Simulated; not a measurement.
# linear Si chain: one bond drawn out

Wanted: the passage from contact to tunnelling in a linear Si chain.

Method: DFT revPBE, plane waves, PAW; relaxation of a chain's period, in the first sound run; inputs show where later runs differ.

### 1. The starting structure

The cell holds 1 atom: 1 Si. Cell: a = 7.500 Å, b = 7.500 Å, c = 2.065 Å, α = 90.0°, β = 90.0°, γ = 90.0°. Vacuum lies along a and b. The structure's axis is c.

### 2. Relaxing the period

Band widths follow the bond lengths, so the chain is relaxed first. The atoms and the third cell vector are free; the box across stays fixed as vacuum. Moments are seeded so that a magnetic state can form if it lies lower. A Fermi-Dirac smearing is set since the result may be a metal. The pressure printed is a third of the stress's trace over the whole box, vacuum included; only the stress along the axis is relaxed.

Contents of input.yaml:

```yaml
crystal:
  lattice:
    - [7.5, 0.0, 0.0]
    - [0.0, 7.5, 0.0]
    - [0.0, 0.0, 2.0646]
  atoms:
    - { symbol: Si, position: [0.5, 0.5, 0.0], spin: 0.3 }
magnetization:
  spin_polarized: true
kpoints:
  mp_grid: { grid: [1, 1, 39] }
scf:
  occupations: { method: fermi_dirac, width: 0.05 }
hamiltonian:
  xc: revpbe
relax:
  cell: { fix: [a, b, alpha, beta, gamma] }
  max_steps: 60
```

On the command line:

```console
> dft run input.yaml --threads 4 --pin off --max-ram 8192MiB --backend cpu --events-out ev --progress --plain --runs-dir out
```

Numbers of over 12 decimals in the logs are rounded to 6 here.

Log:

```text
Engine: dft, aarch64-unknown-linux-gnu
Pseudopotentials: kind: paw
Pseudopotential: Si, paw, valence charge 4, recommended cutoff 420 eV (normal), Si.paw
Functional definition: revPBE
  parameter kappa = 1.245
  parameter beta = 0.066725
  exchange = pbe_x(kappa = kappa, mu = beta*pi^2/3)
  correlation = pbe_c(beta = beta)
Crystal: 1 atoms, lattice volume = 116.134 Å³
Basis set: ecut = 420 eV, 2279 PW (Γ), exchange–correlation on 108×108×30 points (8 copies of the dense FFT grid, shifted against one another)
Bands: 7, of which v1, the nominal top of the filled ones, is band 2 counted from 1 (1 counted from 0)
Symmetry: 16 space group operations
Space group: P4/mmm (ITA 123), of the structure as read, at distance tolerance 4.9e-5 Å
Magnetic group: BNS 123.339 (UNI 999), of the structure as read, at distance tolerance 4.9e-5 Å
k-points: 20 of 39
Non-local potential: Si, projectors of the file, l = 0: 2, l = 1: 2, l = 2: 2
PAW form: soft (Blöchl's): semilocal exchange-correlation on the pseudo side does not see the compensation charge
PAW frozen core: Si, regenerated for the run's functional, and the local potential with it (the file was generated under x = pbe(κ = 0.804, μ = 0.219515), c = pbe(β = 0.066725))
PAW one-centre angular grid: Si, 110 points (default); XC on 64 Gauss nodes
Initial density: superposition of atomic densities (neutral atoms: chi_scale 0, normalization atom)
Starting moments: Σ|m| = 0.3 μB on 1 of 1 site
Initial wavefunctions: pseudopotential atomic-orbital guess
Functional: x = revpbe(κ = 1.245, μ = 0.219515), c = pbe(β = 0.066725)
SCF iter   1: F=—  HF=-636.206184 eV  |F-HF|=—  |Δ(HF+E_count)|=         —  Δρ=1.08e-2 (↑8.53e-3 ↓1.08e-2)  dr2=5.23e-1  dr2_m=4.85e-3  M=0.114 μB ∫|m|=0.115 μB  β_m=0.30  ethr=3.10e-3  ⟨swp⟩=6.5  Hψ=3089  notcnv=0
preconditioner: auto → LDOS  [metal: Δε(μ)=0.034 eV  Ē_g=8.949 eV  σ=0.050 eV  W_gap=0.17  n_scr=8 (ndim 8)  ℏωp=5.9 eV  f_vac=0.507  D(μ)=1.18/eV (n_scr^D=8)]
spin=Collinear: LDOS preconditioning applied to the charge; magnetization (m = ρ↑ − ρ↓) channel mixes plain (no charge-response kernel on spin).
SCF iter   2: F=—  HF=-636.097378 eV  |F-HF|=—  |Δ(HF+E_count)|=   1.09e-1  Δρ=7.25e-3 (↑5.48e-3 ↓7.25e-3)  dr2=2.37e-1  dr2_m=3.44e-3  M=0.085 μB ∫|m|=0.085 μB  β_m=0.30  ethr=3.10e-3  ⟨swp⟩=1.9  Hψ=707  notcnv=0  defer=13
SCF iter   3: F=—  HF=-636.008299 eV  |F-HF|=—  |Δ(HF+E_count)|=   8.91e-2  Δρ=2.10e-3 (↑2.10e-3 ↓1.90e-3)  dr2=7.05e-3  dr2_m=2.19e-3  M=0.064 μB ∫|m|=0.065 μB  β_m=0.30  ethr=3.10e-3  ⟨swp⟩=2.5  Hψ=525  notcnv=0  defer=13
SCF iter   4: F=—  HF=-636.014449 eV  |F-HF|=—  |Δ(HF+E_count)|=   6.15e-3  Δρ=1.49e-3 (↑1.05e-3 ↓1.49e-3)  dr2=3.44e-3  dr2_m=1.29e-3  M=0.055 μB ∫|m|=0.056 μB  β_m=0.30  ethr=1.76e-4  ⟨swp⟩=2.9  Hψ=512  notcnv=0  defer=20
SCF iter   5: F=—  HF=-636.018071 eV  |F-HF|=—  |Δ(HF+E_count)|=   3.62e-3  Δρ=8.73e-4 (↑8.48e-4 ↓8.73e-4)  dr2=1.09e-4  dr2_m=7.60e-4  M=0.048 μB ∫|m|=0.049 μB  β_m=0.30  ethr=8.59e-5  ⟨swp⟩=2.5  Hψ=496  notcnv=0  defer=20
SCF iter   6: F=—  HF=-636.018832 eV  |F-HF|=—  |Δ(HF+E_count)|=   7.61e-4  Δρ=6.95e-4 (↑6.21e-4 ↓6.95e-4)  dr2=4.31e-5  dr2_m=4.58e-4  M=0.042 μB ∫|m|=0.043 μB  β_m=0.30  ethr=2.73e-6  ⟨swp⟩=2.4  Hψ=402  notcnv=0  defer=20
SCF iter   7: F=—  HF=-636.019275 eV  |F-HF|=—  |Δ(HF+E_count)|=   4.43e-4  Δρ=5.19e-4 (↑5.11e-4 ↓5.19e-4)  dr2=4.83e-7  dr2_m=2.83e-4  M=0.037 μB ∫|m|=0.039 μB  β_m=0.30  ethr=1.08e-6  ⟨swp⟩=2.2  Hψ=487  notcnv=0  defer=20
Mixer restart at iter 7: flushing history
spin-set hold released at iteration 7 (site moments contracting): the magnetisation degrees of freedom join the quasi-Newton model from the next iteration; the mixer history was flushed
SCF iter   8: F=—  HF=-636.019551 eV  |F-HF|=—  |Δ(HF+E_count)|=   2.76e-4  Δρ=4.12e-4 (↑4.07e-4 ↓4.12e-4)  dr2=2.29e-7  dr2_m=1.79e-4  M=0.033 μB ∫|m|=0.035 μB  β_m=0.57  ethr=1.21e-8  ⟨swp⟩=2.5  Hψ=388  notcnv=0  defer=20
SCF iter   9: F=—  HF=-636.020073 eV  |F-HF|=—  |Δ(HF+E_count)|=   5.22e-4  Δρ=1.29e-4 (↑1.29e-4 ↓1.28e-4)  dr2=2.21e-9  dr2_m=1.75e-5  M=0.018 μB ∫|m|=0.020 μB  β_m=0.82  ethr=5.72e-9  ⟨swp⟩=4.0  Hψ=651  notcnv=0  defer=20
SCF iter  10: F=—  HF=-636.020222 eV  |F-HF|=—  |Δ(HF+E_count)|=   1.49e-4  Δρ=4.63e-5 (↑4.58e-5 ↓4.63e-5)  dr2=7.39e-9  dr2_m=2.26e-6  M=0.007 μB ∫|m|=0.007 μB  β_m=0.91  ethr=5.54e-11  ⟨swp⟩=5.5  Hψ=628  notcnv=0  defer=20
SCF iter  11: F=—  HF=-636.020241 eV  |F-HF|=—  |Δ(HF+E_count)|=   1.89e-5  Δρ=1.31e-6 (↑1.31e-6 ↓1.26e-6)  dr2=1.02e-10  dr2_m=1.64e-9  M=0.000 μB ∫|m|=0.000 μB  β_m=0.96  ethr=5.54e-11  ⟨swp⟩=6.4  Hψ=853  notcnv=0
SCF iter  12: F=—  HF=-636.020241 eV  |F-HF|=—  |Δ(HF+E_count)|=   1.11e-8  Δρ=2.48e-7 (↑2.38e-7 ↓2.48e-7)  dr2=2.35e-12  dr2_m=6.25e-11  M=0.000 μB ∫|m|=0.000 μB  β_m=0.98  ethr=2.55e-12  ⟨swp⟩=3.7  Hψ=608  notcnv=0
SCF iter  13: F=-636.020241 eV  HF=-636.020241 eV  |F-HF|=2.61e-12  |Δ(HF+E_count)|=  4.26e-10  Δρ=2.43e-8 (↑2.43e-8 ↓1.55e-8)  dr2=1.49e-13  dr2_m=3.97e-13  M=0.000 μB ∫|m|=0.000 μB  ethr=1.00e-12  ⟨swp⟩=3.0  Hψ=558  notcnv=0
WARN: the starting moments were not kept: the SCF closed with an absolute magnetisation of 1.5e-6 μB, where they sum to 0.3 μB in size (1 site). That is at most 0.1 of that sum. Measured as dr2_m measures the in/out step, that magnetisation stands 4.6e-13 eV from none, at or under the dr2_threshold of 1.0e-7 eV: it is no larger than a step whose dr2_m would equal this threshold. The system may hold no moment; this SC [...]
SCF 1 converged in 13 iterations: F = -636.020241 eV  dr2 = 1.49e-13
  greatest PAW one-centre occupation: 0.641 electrons in one spin orbital (limit 2), on the Si atom at site 0 (counted from 0), in its partial waves of l = 0
relax step   1: F+E_penalty+E_count = -636.02024062 eV  Δ(F+E_penalty+E_count) = +0.000e0 eV  max|allowed force component| = 0.000e0 eV/Å  Δτ_max = 0.0000 Å  P = +1.183 GPa  Ω = 116.134 Å³  fix = [a, b, alpha, beta, gamma]  reactions: a +0.158, b +0.158 GPa  (13 SCF iters, dr2 threshold 1.00e-7 eV, accepted)
Crystal: 1 atoms, lattice volume = 118.740 Å³
Basis set: ecut = 420 eV, 2335 PW (Γ), exchange–correlation on 108×108×30 points (8 copies of the dense FFT grid, shifted against one another)
Initial density: handed on by an earlier stage of this run
Starting moments: Σ|m| = 0.3 μB on 1 of 1 site; this step starts from the density that it was given
Initial wavefunctions: those handed on with the density
iter 1 solved again at ethr=1.55e-4 eV; its pass at ethr=3.10e-3 eV (dr2=6.18e-3 eV) is discarded
[...]
SCF iter   8: F=-636.116171 eV  HF=-636.116171 eV  |F-HF|=3.64e-12  |Δ(HF+E_count)|=   1.36e-9  Δρ=6.81e-8 (↑6.81e-8 ↓3.26e-8)  dr2=1.83e-11  dr2_m=1.26e-12  M=-0.000 μB ∫|m|=0.000 μB  ethr=1.00e-12  ⟨swp⟩=1.0  Hψ=851  notcnv=0
the starting moments were not kept: the SCF closed with an absolute magnetisation of 3.0e-6 μB, where they sum to 0.3 μB in size (1 site). That is at most 0.1 of that sum. Measured as dr2_m measures the in/out step, that magnetisation stands 1.7e-12 eV from none, at or under the dr2_threshold of 1.0e-7 eV: it is no larger than a step whose dr2_m would equal this threshold.
SCF 3 converged in 8 iterations: F = -636.116171 eV  dr2 = 1.83e-11
  greatest PAW one-centre occupation: 0.683 electrons in one spin orbital (limit 2), on the Si atom at site 0 (counted from 0), in its partial waves of l = 0
relax step   3: F+E_penalty+E_count = -636.11617079 eV  Δ(F+E_penalty+E_count) = -5.117e-2 eV  max|allowed force component| = 0.000e0 eV/Å  Δτ_max = 0.0000 Å  P = +0.202 GPa  Ω = 124.401 Å³  energy of the carried Pulay correction = -1.283e-4 eV  fix = [a, b, alpha, beta, gamma]  reactions: a +0.153, b +0.153 GPa  (8 SCF iters, dr2 threshold 1.00e-7 eV, accepted)
[...]
relax step   4: F+E_penalty+E_count = -636.11738833 eV  Δ(F+E_penalty+E_count) = -1.218e-3 eV  max|allowed force component| = 0.000e0 eV/Å  Δτ_max = 0.0000 Å  P = +0.162 GPa  Ω = 125.229 Å³  energy of the carried Pulay correction = -1.404e-4 eV  fix = [a, b, alpha, beta, gamma]  reactions: a +0.153, b +0.153 GPa  (8 SCF iters, dr2 threshold 1.00e-7 eV, accepted)
[...]
relax step   5: F+E_penalty+E_count = -636.11725258 eV  Δ(F+E_penalty+E_count) = +1.357e-4 eV  max|allowed force component| = 0.000e0 eV/Å  Δτ_max = 0.0000 Å  P = -0.001 GPa  Ω = 126.476 Å³  energy of the carried Pulay correction = -1.585e-4 eV  fix = [a, b, alpha, beta, gamma]  (8 SCF iters, dr2 threshold 8.14e-8 eV, rejected (line search))
[...]
relax step   6: F+E_penalty+E_count = -636.11780137 eV  Δ(F+E_penalty+E_count) = -4.130e-4 eV  max|allowed force component| = 0.000e0 eV/Å  Δτ_max = 0.0000 Å  P = +0.105 GPa  Ω = 125.852 Å³  energy of the carried Pulay correction = -1.495e-4 eV  fix = [a, b, alpha, beta, gamma]  reactions: a +0.152, b +0.152 GPa  (7 SCF iters, accepted)
Initial wavefunctions: pseudopotential atomic-orbital guess (no wavefunctions were taken with the density)
iter 1 solved again at ethr=1.94e-6 eV; its pass at ethr=3.10e-3 eV (dr2=7.74e-5 eV) is discarded
SCF iter   1: F=—  HF=-636.118384 eV  |F-HF|=—  |Δ(HF+E_count)|=         —  Δρ=2.62e-5 (↑2.62e-5 ↓2.62e-5)  dr2=3.05e-7  dr2_m=1.58e-12  M=0.000 μB ∫|m|=0.000 μB  β_m=0.30  ethr=1.94e-6  ⟨swp⟩=2.6  Hψ=3760  notcnv=0
eigensolver tolerance schedule: the retry pair's looser diagonalisation over-reported the residual by 252.61 of it (diagonalisation noise at 0.19 of the residual, at the tolerance the schedule requests for it); recorded, not acted on — ethr = c·dr2/N_el stays at c = 1.0e-1
preconditioner: auto → none  [insulator: Δε(μ)=0.306 eV  Ē_g=9.398 eV  σ=0.050 eV  W_gap=0.77  n_scr=8 (ndim 8)  ℏωp=6.6 eV  f_vac=0.562  D(μ)=0.88/eV (n_scr^D=4)  ε∞_Penn≈1.5]
SCF iter   2: F=—  HF=-636.118384 eV  |F-HF|=—  |Δ(HF+E_count)|=   1.59e-7  Δρ=1.85e-5 (↑1.85e-5 ↓1.85e-5)  dr2=1.53e-7  dr2_m=9.96e-13  M=0.000 μB ∫|m|=0.000 μB  β_m=0.65  ethr=7.63e-9  ⟨swp⟩=2.2  Hψ=361  notcnv=0
SCF iter   3: F=—  HF=-636.118386 eV  |F-HF|=—  |Δ(HF+E_count)|=   1.86e-6  Δρ=1.01e-6 (↑1.01e-6 ↓1.01e-6)  dr2=6.00e-9  dr2_m=1.38e-13  M=0.000 μB ∫|m|=0.000 μB  β_m=0.50  ethr=3.83e-9  ⟨swp⟩=2.0  Hψ=534  notcnv=0
SCF iter   4: F=—  HF=-636.118386 eV  |F-HF|=—  |Δ(HF+E_count)|=   1.18e-9  Δρ=6.24e-7 (↑6.17e-7 ↓6.24e-7)  dr2=2.07e-9  dr2_m=1.09e-13  M=0.000 μB ∫|m|=0.000 μB  β_m=0.75  ethr=1.50e-10  ⟨swp⟩=1.0  Hψ=280  notcnv=0
SCF iter   5: F=—  HF=-636.118386 eV  |F-HF|=—  |Δ(HF+E_count)|=  3.01e-10  Δρ=5.48e-8 (↑5.48e-8 ↓5.33e-8)  dr2=1.65e-11  dr2_m=3.06e-14  M=0.000 μB ∫|m|=0.000 μB  β_m=0.88  ethr=5.18e-11  ⟨swp⟩=2.0  Hψ=356  notcnv=0
SCF iter   6: F=-636.118388 eV  HF=-636.118388 eV  |F-HF|=3.16e-10  |Δ(HF+E_count)|=   1.77e-6  Δρ=2.85e-8 (↑2.85e-8 ↓2.76e-8)  dr2=7.60e-12  dr2_m=9.38e-15  M=0.000 μB ∫|m|=0.000 μB  ethr=1.00e-12  ⟨swp⟩=8.6  Hψ=1247  notcnv=0
the starting moments were not kept: the SCF closed with an absolute magnetisation of 2.7e-7 μB, where they sum to 0.3 μB in size (1 site). That is at most 0.1 of that sum. Measured as dr2_m measures the in/out step, that magnetisation stands 9.6e-15 eV from none, at or under the dr2_threshold of 1.0e-11 eV: it is no larger than a step whose dr2_m would equal this threshold.
SCF 7 converged in 6 iterations: F = -636.118388 eV  dr2 = 7.60e-12
relax step   7: F+E_penalty+E_count = -636.11838774 eV  Δ(F+E_penalty+E_count) = -5.864e-4 eV  max|allowed force component| = 0.000e0 eV/Å  Δτ_max = 0.0000 Å  P = +0.112 GPa  Ω = 125.852 Å³  fix = [a, b, alpha, beta, gamma]  reactions: a +0.154, b +0.154 GPa  stress off target by 2.80e-2 GPa on what of the cell is left free  SCF on the basis re-selected at this cell (its energy is not comparable with the rows above)  (6 SCF iters)
basis re-selected at this cell: Δ(F+E_penalty+E_count) = -5.864e-4 eV, ΔP = +0.007 GPa vs the last step (what re-selecting the basis moved, of the pressure what is left beyond the Pulay correction that the steps carried, after the strain that the cell walked since its last selection, with what the two solves' SCF thresholds leave and, on support functions, any second-order correction that the steps lacked; it is no measure of the basis error at this ecutwfc). This SCF's stress stands 2.80e-2 GPa from its target on what of the cell is left free (relax.cell.stress_tol is 5.00e-2 GPa) and its largest allowed force component is 0.00e0 eV/Å (relax.f_tol is 1.00e-2 eV/Å): [rest of the remark cut]
SCF converged after 6 iterations
Magnetization: 0.0000 μB (2.0000 up, 2.0000 down)
Absolute magnetization: 0.0000 μB (∫|ρ↑−ρ↓|, with the PAW one-centre terms)
Spin contamination: 0.0000 ħ² per cell (⟨S²⟩ above its minimum at these occupations)
Per-site moments (μB) at R_I (Å): [(7.792399706810674e-8, 0.922917)]
Free energy (F): -636.118388 eV
Harris-Foulkes:  -636.118388 eV  (|F-HF|=3.16e-10)
Internal energy: -636.111082 eV  (E = F + TS)
E sigma→0 (E₀):  -636.114735 eV
Entropy (-TS):   -0.007306 eV (-7.306 meV/atom)
Fermi energy:    -3.283145 eV
--- Per-component energies (eV) ---
  E_band       = -28.657057
  E_kinetic    = 36.839818
  E_local      = -171.965882  (includes V_loc(G=0)·N_el)
  E_nonlocal   = 25.994647
  E_hartree    = 62.905672
  E_xc         = -53.159269
  E_vxc        = -43.584555  (∫ρ·V_xc dr)
  E_paw        = -514.375382  (= ΣΔE_a)
  E_vpaw       = -1.752474  (= ΣTr[D̂ρ^β])
  E_aug_tail   = 0.000008  (compensation charges beyond the density's cutoff)
  E_ewald      = -22.331728
  E_core_change = -0.018965  (= ΣΔE_core)
  E_smearing   = -0.007306  (= −TS)
  E_closure    = -0.000000  (closes the sum)
  Σ components = -636.118388   (vs F -636.118388, Δ=0.00e0)
--- Forces (eV/Å), atoms counted from 1 ---
  atom   1  Si     0.00000000     0.00000000     0.00000000
  max |Σ_I F_I| component: 0.00e0 eV/Å
--- Stress (GPa, compression-positive) ---
        0.154326       0.000000       0.000000
        0.000000       0.154326       0.000000
        0.000000       0.000000       0.028028
  P = ⅓ Tr σ = 0.1122 GPa (1.122 kbar)
--- Relaxed structure (6 steps of the walk, 5 accepted, 1 SCFs on fresh bases) ---
  F+E_penalty+E_count = -636.11838774 eV   max|allowed force component| = 0.000e0 eV/Å   (the final SCF, on the basis selected at the relaxed cell)
  cell:  # Å, volume = 125.8524 Å³
    - [7.5, 0.0, 0.0]
    - [0.0, 7.5, 0.0]
    - [0.0, 0.0, 2.237376]
  atoms:
    - { symbol: Si, position: [0.5, 0.5, 0.0] }
```

Wall time 6.3 s (4 threads of Arm Neoverse V1, shared host); peak memory 0.35 GiB; 23 s of CPU time.

The steps of the relaxation:

```csv
step,energy less that of the first step (eV),largest force component (eV/Å),pressure (GPa),volume (Å³)
1,0.0000,0.0000,1.18,116.13
2,-0.0448,0.0000,0.90,118.74
3,-0.0959,0.0000,0.20,124.40
4,-0.0971,0.0000,0.16,125.23
5,-0.0970,0.0000,0.00,126.48
6,-0.0976,0.0000,0.11,125.85
7*,-0.0981,0.0000,0.11,125.85
```

Relaxation steps marked * repeat the geometry before them on a plane-wave basis chosen anew for their cell, so energy and pressure can jump there. Relaxation step 5 was tried and not accepted.

```csv
cell as run,before,after,change
c (Å),2.065,2.237,+8.4 %
```

Final coordinates:

```
Si
1.0
     7.50000    0.00000    0.00000
     0.00000    7.50000    0.00000
     0.00000    0.00000    2.23738
Si
1
Direct
  0.50000 0.50000 0.00000
```

This step gave:

```yaml
energy_at_zero_smearing: -636.1147 eV
cell_length_along_the_wire: 2.237 Å
```

The cell's length comes to 2.237 Å with no moment.

### 3. The perfect wire

This step: DFT revPBE, plane waves, PAW; channels and complex bands of a perfect chain.

At the relaxed period the Bloch states of the perfect chain are found at each energy: those that move forward count the open channels, and those that decay describe how a disturbance dies away inside the wire itself. An energy step of 0.035 eV is under the 0.039 eV that the program asks for its thermal average at 300 K.

input.yaml, the sections that differ from step 2:

```yaml
crystal:
  lattice:
    - [7.5, 0.0, 0.0]
    - [0.0, 7.5, 0.0]
    - [0.0, 0.0, 2.2373755971]
  atoms:
    - { symbol: Si, position: [0.5, 0.5, 0.0] }
kpoints:
  mp_grid: { grid: [1, 1, 36] }
output:
  transmission:
    e_range: [-2, 2]
    de: 0.035
    kmesh: [1, 1]
    reduced_basis: true
    leads: [[0, 0]]
# scf, hamiltonian: as in step 2
# magnetization: removed
# relax: removed
```

Log:

```text
[...]
Crystal: 1 atoms, lattice volume = 125.852 Å³
Basis set: ecut = 420 eV, 2463 PW (Γ)
Bands: 6, of which v1, the nominal top of the filled ones, is band 2 counted from 1 (1 counted from 0)
Symmetry: 16 space group operations
[...]
k-points: 19 of 36
[...]
SCF iter   1: F=—  HF=-636.118489 eV  |F-HF|=—  |Δ(HF+E_count)|=         —  Δρ=3.87e-3  dr2=1.79e-2  ethr=1.77e-3  ⟨swp⟩=6.6  Hψ=1285  notcnv=0
[...]
SCF iter   6: F=-636.119979 eV  HF=-636.119979 eV  |F-HF|=1.55e-9  |Δ(HF+E_count)|=   9.89e-8  Δρ=6.48e-7  dr2=6.42e-10  ethr=8.19e-10  ⟨swp⟩=2.4  Hψ=635  notcnv=0
SCF 1 converged in 6 iterations: F = -636.119979 eV  dr2 = 6.42e-10
[...]
transmission: 3 of 18 steps passed
transmission: 6 of 18 steps passed
[...]
transmission: 18 of 18 steps passed
SCF converged after 6 iterations
Free energy (F): -636.119979 eV
[...]
Internal energy: -636.113154 eV  (E = F + TS)
E sigma→0 (E₀):  -636.116567 eV
Entropy (-TS):   -0.006825 eV (-6.825 meV/atom)
Fermi energy:    -3.219845 eV
[...]
--- Band table (eV; the first three rows and the last of 19) ---
[...]
--- Transmission ---
  basis      : 497 plane waves across, 3 finite elements along
  points     : 1, standing for a mesh of 1 x 1
  filling    : by the input's occupations and mesh, since the crystals that have channels conduct as metals do. If one of these is a semiconductor, that mesh has misplaced its level
  energies   : 115 from -2.000000 to 1.990000 eV about the Fermi level, 0.035000 eV apart; the leads are filled to 0.000000 eV, and channels, transmission and decay are at -0.005000 eV
  crystal 0  : Si1, at the sites [0, 0], period 2.2374 Å: whole cells are its period
    offset         : up to 0.0000 Å between an atom of the period and one for which it stands
    filled         : 39.0 meV over the level at which it is neutral
    channels       : 3.000000e0 a spin
    conductance    : 4.1323e14 S/m² at 300 K; may be off by some 0.0 % by where its bands' edges are placed, 0.0 % from the distance to neutral
```

The job ended after 5.3 s (4 threads; peak memory 0.38 GiB).

This step gave:

```yaml
energy_at_zero_smearing: -636.1166 eV
channels_at_the_energy_nearest_the_fermi_level_one_spin: 3
conductance_of_the_lead_as_this_run_defines_it: 3.000 G₀
band_gap: 0 eV
```

Open channels of the lead, one spin against energy, zero at the Fermi level:

```csv
energy (eV),"open channels of the lead, one spin"
-2.00,0
-1.90,0
-1.79,0
-1.69,0
-1.58,0
-1.48,0
-1.37,0
-1.23,2
-1.12,3
-1.02,3
-0.92,3
-0.81,3
-0.70,3
-0.60,3
-0.49,3
-0.39,3
-0.28,3
-0.18,3
-0.07,3
-0.01,3
0.07,3
0.17,3
0.28,3
0.38,3
0.48,3
0.59,3
0.69,3
0.80,3
0.91,3
1.01,3
1.11,3
1.22,3
1.36,3
1.47,3
1.57,3
1.68,3
1.78,3
1.89,3
1.99,3
```

The slowest values at each energy, most degenerate partners merged, listed up to 1.5 1/Å. Table of Im kz of the slowest decaying states by energy, zero at the Fermi level:

```csv
energy (eV),decay 1 (Å⁻¹),decay 2 (Å⁻¹),decay 3 (Å⁻¹),decay 4 (Å⁻¹)
-2.0000,0.110,0.448,1.21,1.35
-1.7550,0.0979,0.361,1.18,1.33
-1.5100,0.0764,0.245,1.15,1.31
-1.2650,0.0305,1.13,1.28,1.39
-0.9850,1.09,1.25,1.36,1.44
-0.7400,1.06,1.23,1.34,1.42
-0.4950,1.03,1.20,1.32,1.40
-0.2500,1.00,1.17,1.29,1.37
-0.0050,0.967,1.14,1.27,1.35
0.2400,0.933,1.12,1.24,1.32
0.4850,0.898,1.09,1.21,1.30
0.7650,0.856,1.05,1.18,1.27
1.0100,0.817,1.02,1.15,1.24
1.2550,0.776,0.988,1.13,1.22
1.5000,0.733,0.955,1.10,1.19
1.7450,0.687,0.920,1.07,1.16
```

By hand: the program gives 4.1323 × 10^14 S/m² over the cell's cross-section of 56.25 Å² = 5.625 × 10^-19 m², so one cell conducts 2.324 × 10^-4 S. Divided by G0 = 2e²/h = 7.748 × 10^-5 S this is 3.00 G0, a resistance of 4.30 kΩ.

At the computed energy nearest the Fermi level there are 3 channels a spin, and the thermal average gives 3.00 G₀.

(Continued in part 2 of 4.)

[Logs are printed without paths, hosts, clocks, repeated set-up lines and the standing remarks that a program may print on its own settings, such as how far it seeks lower states.]

[Hosts, paths, dates, database ids (printed as entryN), source tags and the programs' standing remarks are cut or masked in the printed files.]
